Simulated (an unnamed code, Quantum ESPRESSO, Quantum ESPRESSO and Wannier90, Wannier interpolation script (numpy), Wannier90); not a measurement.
## free-standing square Ti monolayer, spacing 2.603 A: intrinsic Hall effects

Aim: the intrinsic anomalous Hall and Nernst conductivities of free-standing square Ti monolayer, spacing 2.603 A, and how far they are converged.

Main program and level: Quantum ESPRESSO and Wannier90; PBE, plane waves, spinors with spin–orbit coupling; Wannier interpolation.

## (1) Set-up

The cell holds 1 atom: 1 Ti. Cell: a = 2.603 Å, b = 2.603 Å, c = 14.000 Å, α = 90.0°, β = 90.0°, γ = 90.0°. model lattice. Vacuum lies along c.

 

## (2) SCF on spinors

Anomalous and spin Hall currents need spin–orbit coupling here, so the states are spinors from the start. The run fixes the density and the energy scale for the windows of the Wannier step. With the coupling on, the direction of the moments lowers the symmetry and decides which components may be finite.

Starting order: parallel moments, majority spin along (0.00, 0.00, 1.00).

The input, scf.in:

```
&control
  calculation = 'scf', prefix = 'w', outdir = './tmp', pseudo_dir = './pseudo'
/
&system
  ibrav = 0, nat = 1, ntyp = 1
  ecutwfc = 71
  occupations = 'smearing', smearing = 'fd', degauss = 0.003675
  nbnd = 29
  noncolin = .true., lspinorb = .true.
  starting_magnetization(1) = 0.125, angle1(1) = 0.0000, angle2(1) = 0.0000
/
&electrons
  conv_thr = 1e-09, mixing_beta = 0.4, mixing_mode = 'plain', electron_maxstep = 100
/
CELL_PARAMETERS angstrom
 2.60300000 0.00000000 0.00000000
 0.00000000 2.60300000 0.00000000
 0.00000000 0.00000000 14.00000000
ATOMIC_SPECIES
 Ti 1.0 Ti.upf
ATOMIC_POSITIONS crystal
 Ti 0.00000000 0.00000000 0.50000000
K_POINTS automatic
 8 8 1 0 0 0
```

Run with:

```sh
> OMP_NUM_THREADS=1 mpirun -n 2 pw.x -nk 2 -in scf.in > scf.out
```

What it wrote:

```text
[excerpt: banner, timings and solver notes left out]
Program PWSCF v.7.5 starts
     bravais-lattice index     =            0
     lattice parameter (alat)  =       4.9190  a.u.
     unit-cell volume          =     640.1371 (a.u.)^3
     number of atoms/cell      =            1
     number of atomic types    =            1
     number of electrons       =        12.00
     number of Kohn-Sham states=           29
     kinetic-energy cutoff     =      71.0000  Ry
     charge density cutoff     =     284.0000  Ry
     scf convergence threshold =      1.0E-09
     mixing beta               =       0.4000
     number of iterations used =            8  plain     mixing
     Exchange-correlation= PBE
                           (   1   4   3   4   0   0   0)
     Noncollinear calculation with spin-orbit
     celldm(1)=   4.918957  celldm(2)=   0.000000  celldm(3)=   0.000000
     celldm(4)=   0.000000  celldm(5)=   0.000000  celldm(6)=   0.000000
     crystal axes: (cart. coord. in units of alat)
               a(1) = (   1.000000   0.000000   0.000000 )
               a(2) = (   0.000000   1.000000   0.000000 )
               a(3) = (   0.000000   0.000000   5.378410 )
     reciprocal axes: (cart. coord. in units 2 pi/alat)
               b(1) = (  1.000000  0.000000  0.000000 )
               b(2) = (  0.000000  1.000000  0.000000 )
               b(3) = (  0.000000  0.000000  0.185929 )
     PseudoPot. # 1 for Ti read from file:
     ./pseudo/Ti.upf
     Pseudo is Norm-conserving + core correction, Zval = 12.0
     Generated using ONCVPSP code by D. R. Hamann
     atomic species   valence    mass     pseudopotential
     Ti               12.00     1.00000     Ti( 1.00)
     16 Sym. Ops., with inversion, found
   Cartesian axes
     site n.     atom                  positions (alat units)
         1        Ti     tau(   1) = (   0.0000000   0.0000000   2.6892048  )
     number of k points=    15  Fermi-Dirac smearing, width (Ry)=  0.0037
                       cart. coord. in units 2pi/alat
        k(    1) = (   0.0000000   0.0000000   0.0000000), wk =   0.0156250
        k(    2) = (   0.0000000   0.1250000   0.0000000), wk =   0.0625000
        k(    3) = (   0.0000000   0.2500000   0.0000000), wk =   0.0625000
        k(    4) = (   0.0000000   0.3750000   0.0000000), wk =   0.0625000
        k(    5) = (   0.0000000  -0.5000000   0.0000000), wk =   0.0312500
        k(    6) = (   0.1250000   0.1250000   0.0000000), wk =   0.0625000
        k(    7) = (   0.1250000   0.2500000   0.0000000), wk =   0.1250000
        k(    8) = (   0.1250000   0.3750000   0.0000000), wk =   0.1250000
[... cut ...]
          k = 0.2500-0.5000 0.0000 (  6464 PWs)   bands (ev):
   -57.8067 -57.2037 -34.6781 -34.5324 -33.9829 -33.9052 -33.4958 -33.3851
    -2.0216  -1.7499  -1.7247  -0.8918   0.0308   0.1923   0.6828   0.8041
     0.8709   1.4213   3.7792   4.3950   6.1106   6.5812   6.8373   7.4146
     7.6808   8.3613   9.1945   9.5775   9.6801
          k = 0.3750 0.3750 0.0000 (  6464 PWs)   bands (ev):
   -57.7792 -57.1759 -34.6522 -34.5202 -34.1407 -33.8351 -33.5966 -33.4943
    -2.6637  -2.4067  -1.2119  -0.7377  -0.3717   0.1023   0.7663   1.4243
     1.9819   2.6678   3.3182   3.9783   6.5301   7.2857   8.1787   8.7249
     8.9801   9.0928  10.1538  10.3182  10.6129
          k = 0.3750-0.5000 0.0000 (  6430 PWs)   bands (ev):
   -57.7591 -57.1558 -34.7089 -34.5261 -34.1858 -33.8830 -33.6329 -33.4834
    -2.9211  -2.6783  -1.2705  -0.7724  -0.4298   0.0706   0.9521   1.5966
     2.5078   3.2024   5.3071   6.0166   6.2852   7.0430   8.4681   8.6136
     9.2885   9.3203  10.7737  11.0875  11.2248
          k =-0.5000-0.5000 0.0000 (  6420 PWs)   bands (ev):
   -57.7393 -57.1359 -34.7463 -34.5310 -34.2473 -33.8963 -33.7026 -33.4733
    -3.2419  -3.0082  -1.0716  -1.0557  -0.2276  -0.2114   1.1170   1.7578
     3.8548   4.5448   6.1718   6.2676   6.9486   7.0480   9.2754   9.9711
    10.2678  10.4996  11.0517  11.1127  11.1984
     the Fermi energy is    -0.8345 ev
!    total energy              =    -118.54636524 Ry
     estimated scf accuracy    <          2.8E-10 Ry
     smearing contrib. (-TS)   =      -0.00117980 Ry
     internal energy E=F+TS    =    -118.54518544 Ry
     The total energy is F=E-TS. E is the sum of the following terms:
     one-electron contribution =    -299.11825877 Ry
     hartree contribution      =     147.26847462 Ry
     xc contribution           =     -17.39860841 Ry
     ewald contribution        =      50.70320712 Ry
     total magnetization       =     0.00     0.00     1.04 Bohr mag/cell
     absolute magnetization    =     1.04 Bohr mag/cell
     convergence has been achieved in  18 iterations
     XML data file, charge density, pseudopotentials, collected wavefunctions
     Called by init_run:
     Called by electrons:
     Called by c_bands:
     Called by *egterg:
     Called by h_psi:
                                        0.00s GPU  (     572 calls)
     General routines
     Parallel routines
=------------------------------------------------------------------------------=
   JOB DONE.
=------------------------------------------------------------------------------=
=------------------------------------------------------------------------------=
   JOB DONE.
=------------------------------------------------------------------------------=
```

The job ended after 65 s (2 MPI ranks of Arm Neoverse V2, shared host; 2.2 min of CPU time).

Read from the output:

* Fermi energy: -0.8345 eV
* magnetization: 0, 0, 1.04 μB
* absolute magnetization: 1.04 μB

Spin moment in the sphere by atom:

| atom | x (μB) | y (μB) | z (μB) | size |
| --- | --- | --- | --- | --- |
| Ti1 | 0.000 | 0.000 | 0.590 | 0.590 |

The run ends ferromagnetic, in the typed pattern.

## (3) States along a path

A path that lies mostly off the mesh serves as the test of the interpolation.

The input, bands.in:

```
&control
  calculation = 'bands', prefix = 'w', outdir = './tmp', pseudo_dir = './pseudo', verbosity = 'low'
/
&system
  ibrav = 0, nat = 1, ntyp = 1
  ecutwfc = 71
  occupations = 'smearing', smearing = 'fd', degauss = 0.003675
  nbnd = 29
  noncolin = .true., lspinorb = .true.
  starting_magnetization(1) = 0.125, angle1(1) = 0.0000, angle2(1) = 0.0000
/
&electrons
  conv_thr = 1e-09, mixing_beta = 0.4, mixing_mode = 'plain', electron_maxstep = 100, diago_full_acc = .true.
/
CELL_PARAMETERS angstrom
 2.60300000 0.00000000 0.00000000
 0.00000000 2.60300000 0.00000000
 0.00000000 0.00000000 14.00000000
ATOMIC_SPECIES
 Ti 1.0 Ti.upf
ATOMIC_POSITIONS crystal
 Ti 0.00000000 0.00000000 0.50000000
K_POINTS crystal_b
4
 0.00000000 0.00000000 0.00000000 10
 0.00000000 0.50000000 0.00000000 10
 0.50000000 0.50000000 0.00000000 10
 0.00000000 0.00000000 0.00000000 10
```

Run with:

```sh
> OMP_NUM_THREADS=1 mpirun -n 2 pw.x -nk 2 -in bands.in > bands.out
```

What it wrote:

```text
[excerpt: banner, timings and solver notes left out]
[banner, memory and clock lines left out]
     bravais-lattice index     =            0
     lattice parameter (alat)  =       4.9190  a.u.
     unit-cell volume          =     640.1371 (a.u.)^3
     number of atoms/cell      =            1
     number of atomic types    =            1
     number of electrons       =        12.00
     number of Kohn-Sham states=           29
     kinetic-energy cutoff     =      71.0000  Ry
     charge density cutoff     =     284.0000  Ry
     Exchange-correlation= PBE
[...]
1.3803   1.5023   2.1884   2.2944   2.7915   2.8561   3.1066   3.1844
     3.7760   4.2198   4.6061   4.8852   7.2836
          k = 0.0000 0.0000 0.0000 (  6535 PWs)   bands (ev):
   -58.0131 -57.4113 -34.5956 -34.1411 -33.5092 -33.4381 -33.2667 -32.8960
    -5.1308  -4.5912  -2.3985  -1.7149  -1.5532  -1.1150  -0.8858  -0.2708
     1.4411   1.4634   2.2480   2.2701   2.7500   2.8995   3.0780   3.2146
     3.6274   4.0612   4.5080   4.7877   7.1452
     XML data file, pseudopotentials, collected wavefunctions
                                        0.00s GPU  (     735 calls)
                                        0.00s GPU  (     735 calls)
```

Run time: 59 s. Hardware: 2 MPI ranks.

## (4) States on the Wannier mesh

This interface needs every point of a uniform mesh, without symmetry, and many empty states for the outer window.

The input, nscf.in:

```
&control
  calculation = 'nscf', prefix = 'w', outdir = './tmp', pseudo_dir = './pseudo', verbosity = 'low'
/
&system
  ibrav = 0, nat = 1, ntyp = 1
  ecutwfc = 71
  occupations = 'smearing', smearing = 'fd', degauss = 0.003675
  nbnd = 89
  noncolin = .true., lspinorb = .true.
  starting_magnetization(1) = 0.125, angle1(1) = 0.0000, angle2(1) = 0.0000
  nosym = .true., noinv = .true.
/
&electrons
  conv_thr = 1e-09, mixing_beta = 0.4, mixing_mode = 'plain', electron_maxstep = 100, diago_full_acc = .true.
/
CELL_PARAMETERS angstrom
 2.60300000 0.00000000 0.00000000
 0.00000000 2.60300000 0.00000000
 0.00000000 0.00000000 14.00000000
ATOMIC_SPECIES
 Ti 1.0 Ti.upf
ATOMIC_POSITIONS crystal
 Ti 0.00000000 0.00000000 0.50000000
K_POINTS crystal
25
 0.0000000000 0.0000000000 0.0000000000 0.04000000
 0.0000000000 0.2000000000 0.0000000000 0.04000000
 0.0000000000 0.4000000000 0.0000000000 0.04000000
 ... (the rest of the uniform mesh)
```

Run with:

```sh
> OMP_NUM_THREADS=1 mpirun -n 2 pw.x -nk 2 -in nscf.in > nscf.out
```

What it wrote:

```text
[excerpt: banner, timings and solver notes left out]
[banner, memory and clock lines left out]
     bravais-lattice index     =            0
     lattice parameter (alat)  =       4.9190  a.u.
     unit-cell volume          =     640.1371 (a.u.)^3
     number of atoms/cell      =            1
     number of atomic types    =            1
     number of electrons       =        12.00
     number of Kohn-Sham states=           89
     kinetic-energy cutoff     =      71.0000  Ry
     charge density cutoff     =     284.0000  Ry
[...]
20.8225  21.1090  21.2703  21.5030  22.1764  22.3505  22.3953  22.5923
    22.5960  22.7636  22.7899  23.0352  25.3137  25.8514  25.9511  26.5696
    26.6735  26.8186  27.1106  27.2236  27.3617  27.6293  27.8000  28.1723
    28.2331  28.6794  28.9880  29.3340  29.5321  29.7701  30.2118  30.5205
    31.0181
     the Fermi energy is    -0.9447 ev
     (compare with:    -0.8345 eV, computed in scf)
     XML data file, pseudopotentials, collected wavefunctions
                                        0.00s GPU  (     581 calls)
                                        0.00s GPU  (     581 calls)
```

It took 3.2 min on 2 MPI ranks.

## (5) Overlaps, projections and spin matrices

Overlaps between neighbouring points give spreads and the position operator; the spin matrices serve the spin current.

The input, pw2wan.in:

```
&inputpp
  outdir = './tmp', prefix = 'w', seedname = 'w'
  write_mmn = .true., write_amn = .true., write_spn = .true., spn_formatted = .true.
/
```

Run with:

```sh
> OMP_NUM_THREADS=1 mpirun -n 2 pw2wannier90.x -in pw2wan.in > pw2wannier90.out
```

What it wrote:

```text
[excerpt: banner, timings and solver notes left out]
[banner, memory and clock lines left out]
     Reading nscf_save data
     ./tmp/w.save/
     IMPORTANT: XC functional enforced from input :
     Exchange-correlation= PBE
                           (   1   4   3   4   0   0   0)
     Any further DFT definition will be discarded
     Please, verify this is what you really want
     Reading collected, re-writing distributed wavefunctions
      Spin CASE ( non-collinear )
  Wannier mode is: standalone
  -----------------
  *** Reading nnkp
  -----------------
[...]
0.000000    0.000000    2.689205  1  1  1    1.000000
[... cut ...]
  *** Compute  A projections
  Number of local k points =       25
  AMN calculated
  ---------------
  *** Compute  M
  ---------------
  Number of local k points =       25
  MMN calculated
  ------------------
  *** Compute  Spin
  ------------------
  Number of local k points =       25
  SPIN calculated
  *** Orbital terms are not computed
  *** SHC terms are not computed
  ----------------
  *** Write bands
  ----------------
  *** Plot info is not printed
  *** Parity info is not printed
  ------------
  *** Stop pp
  ------------
     Internal routines:
     Internal routines:
```

Run time: 29 s. Hardware: 2 MPI ranks; 58 s of CPU time.

## (6) Wannier90

The subspace is chosen for smoothness across the zone with the frozen states kept; with no localisation steps the functions are the projections of the trial orbitals on that subspace.

The input, w.win:

```
num_wann = 18
num_bands = 81
exclude_bands = 1-8
dis_win_max = 26.81
dis_froz_max = 2.17
dis_num_iter = 100
dis_conv_tol = 1e-7
dis_mix_ratio = 0.8
num_iter = 0
conv_tol = 1e-6
conv_window = 4
num_print_cycles = 50
guiding_centres = true
spinors = true
spn_formatted = true
write_u_matrices = true
begin projections
f=0.000000,0.000000,0.500000:s;p;d
end projections
begin unit_cell_cart
ang
 2.60300000 0.00000000 0.00000000
 0.00000000 2.60300000 0.00000000
 0.00000000 0.00000000 14.00000000
end unit_cell_cart
begin atoms_frac
Ti 0.00000000 0.00000000 0.50000000
end atoms_frac
mp_grid = 5 5 1
begin kpoints
 0.0000000000 0.0000000000 0.0000000000
 0.0000000000 0.2000000000 0.0000000000
 0.0000000000 0.4000000000 0.0000000000
 ... (the rest of the uniform mesh)
end kpoints
```

Run with:

```sh
> OMP_NUM_THREADS=1 mpirun -n 2 wannier90.x w > wannier90.out
```

What it wrote:

```text
[excerpt: banners, tables of k-points and intermediate centres left out]
                                    SYSTEM
                                    ------
                              Lattice Vectors (Ang)
                    a_1     2.603000   0.000000   0.000000
                    a_2     0.000000   2.603000   0.000000
                    a_3     0.000000   0.000000  14.000000
                   Unit Cell Volume:      94.85853  (Ang^3)
                        Reciprocal-Space Vectors (Ang^-1)
                    b_1     2.413825   0.000000   0.000000
                    b_2     0.000000   2.413825   0.000000
                    b_3     0.000000   0.000000   0.448799
 *----------------------------------------------------------------------------*
 |   Site       Fractional Coordinate          Cartesian Coordinate (Ang)     |
 +----------------------------------------------------------------------------+
 | ti   1   0.00000   0.00000   0.50000   |    0.00000   0.00000   7.00000    |
 *----------------------------------------------------------------------------*
                                ------------
                                K-POINT GRID
                                ------------
             Grid size =  5 x  5 x  1      Total points =   25
 *---------------------------------- MAIN ------------------------------------*
 |  Number of Wannier Functions               :                18             |
 |  Number of Objective Wannier Functions     :                18             |
 |  Number of input Bloch states              :                81             |
 |  Output verbosity (1=low, 5=high)          :                 1             |
[... cut ...]
 |  Iter     Omega_I(i-1)      Omega_I(i)      Delta (frac.)    Time   |<-- DIS
 +---------------------------------------------------------------------+<-- DIS
[... further iterations ...]
             <<<      Delta < 1.000E-07  over  3 iterations     >>>
             <<< Disentanglement convergence criteria satisfied >>>
        Final Omega_I    19.44010043 (Ang^2)
 +----------------------------------------------------------------------------+
 Writing checkpoint file w.chk... done
 *------------------------------- WANNIERISE ---------------------------------*
[... further iterations ...]
 | Iter  Delta Spread     RMS Gradient      Spread (Ang^2)  |<-- CONV
 +--------------------------------------------------------------------+<-- CONV
 Initial State
      0     0.346E+02     0.0000000000       34.6303765948  <-- CONV
 Final State
  WF centre and spread    1  ( -0.000000,  0.000000,  7.000000 )     2.42596532
  WF centre and spread    2  (  0.000000, -0.000000,  7.000000 )     2.51073237
  WF centre and spread    3  (  0.000000, -0.000000,  7.000000 )     3.14611359
  WF centre and spread    4  ( -0.000000,  0.000000,  7.000000 )     2.76521304
  WF centre and spread    5  ( -0.000000,  0.000000,  7.000000 )     2.73394808
  WF centre and spread    6  (  0.000000, -0.260300,  7.000000 )     4.50246445
  WF centre and spread    7  (  0.000000, -0.000000,  7.000000 )     2.73394808
  WF centre and spread    8  ( -0.260300, -0.000000,  7.000000 )     4.50246445
  WF centre and spread    9  ( -0.000000,  0.000000,  7.000000 )     1.00742725
  WF centre and spread   10  (  0.000000, -0.000000,  7.000000 )     1.01884774
  WF centre and spread   11  (  0.000000,  0.000000,  7.000000 )     1.02131201
  WF centre and spread   12  ( -0.000000, -0.000000,  7.000000 )     1.04632840
  WF centre and spread   13  ( -0.000000, -0.000000,  7.000000 )     1.02131201
  WF centre and spread   14  ( -0.000000, -0.000000,  7.000000 )     1.04632840
  WF centre and spread   15  ( -0.000000, -0.000000,  7.000000 )     0.69650439
  WF centre and spread   16  (  0.000000, -0.000000,  7.000000 )     0.69153699
  WF centre and spread   17  ( -0.000000,  0.000000,  7.000000 )     0.87967901
  WF centre and spread   18  ( -0.000000, -0.000000,  7.000000 )     0.88025103
  Sum of centres and spreads ( -0.260300, -0.260300,126.000000 )    34.63037659
         Spreads (Ang^2)       Omega I      =    19.440100426
        ================       Omega D      =     3.252414866
                               Omega OD     =    11.937861302
    Final Spread (Ang^2)       Omega Total  =    34.630376595
 Writing checkpoint file w.chk... done
 *---------------------------------------------------------------------------*
 |                               PLOTTING                                    |
 *---------------------------------------------------------------------------*
 All done: wannier90 exiting
```

Numbers from this step:

| Item | Value |
| --- | --- |
| gauge-invariant spread | 19.44 Å² |
| diagonal spread | 3.252 Å² |
| off-diagonal spread | 11.94 Å² |
| total spread | 34.63 Å² |

(Part 1 of 2 ends here.)

[Logs and program files are shortened in this print: banners, set-up blocks, solver, clock and traceback lines can be left out without a mark of their own.]

[Logs are printed without paths, hosts, clocks, repeated set-up lines and the standing remarks that a program may print on its own settings, such as how far it seeks lower states.]

[Hosts, paths, dates, database ids (printed as entryN), source tags and the programs' standing remarks are cut or masked in the printed files.]

[Where a cell is said to come from a database of computed structures, the database is the Materials Project.]

[Lattice constants of own cells that a recipe calls measured were typed without a cited source.]
